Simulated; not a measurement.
# Calculated records

KTaTe3 (built on the sites of a database entry of KTaO3): phonons and vibrational spectra. Symmetry: Pm-3m, No. 221, cubic system. Conventional cell: a = 5.448 Å, b = 5.448 Å, c = 5.448 Å, α = 90.00°, β = 90.00°, γ = 90.00°. K has 12 Te at 3.85 Å nearest. Nearest to Ta lie 6 Te at 2.72 Å. Te has 2 Ta at 2.72 Å and 4 K at 3.85 Å nearest. Farther neighbours and most contacts between anions are not listed. The calculation used DFT PBEsol, scalar-relativistic, plane waves, PAW, with cutoff 420 eV, 8×8×8 k-mesh, 2×2×2 q-mesh, Methfessel-Paxton occupations, smearing width 0.2 eV in one of its runs. The space group after relaxation (within 0.01 Å) is Pm-3m, the volume per atom is 32.3 Å³ and the electronic character is no gap on this mesh. The highest optical mode at the zone centre (no LO-TO term) is 182 cm⁻¹. The lowest optical zone-centre mode is 13.7 cm⁻¹. The lowest mode on the q mesh (acoustic modes at Γ apart) is -32.5 cm⁻¹ and the highest frequency on the path or at a solved wavevector is 209 cm⁻¹. For “imaginary modes on the 2×2×2 q mesh” the answer is yes. It took 5 runs, 7.1 min in all on 8 threads of Arm Neoverse V1, shared host (the runs of this entry). Modes are clearly imaginary (beyond 10i cm⁻¹) at 3 of the 4 irreducible wavevectors, most at q = (-0.5, -0.5, -0.5) (32.5i cm⁻¹), so this structure is not a minimum of the energy. The optical modes at Γ span 14 to 182 cm⁻¹. The structure was built from a prototype and need not be the compound's stable phase. The program's warnings: vibrations at or below zero. With no gap, or one that is small against the smearing, the frequencies hang on the k mesh and the smearing, most of all near Kohn anomalies. Spin-orbit coupling is left out, which can matter for the heavy elements here. The starting cell was built on a prototype and not taken from a measurement, so the phase need not exist. An optical mode within 15 cm⁻¹ of zero is at the mercy of small errors in the force constants, and even its sign is uncertain. These are harmonic frequencies at zero temperature: anharmonic shifts, linewidths and thermal expansion are left out.

[Hosts, paths, dates, database ids (printed as entryN), source tags and the programs' standing remarks are cut or masked in the printed files.]
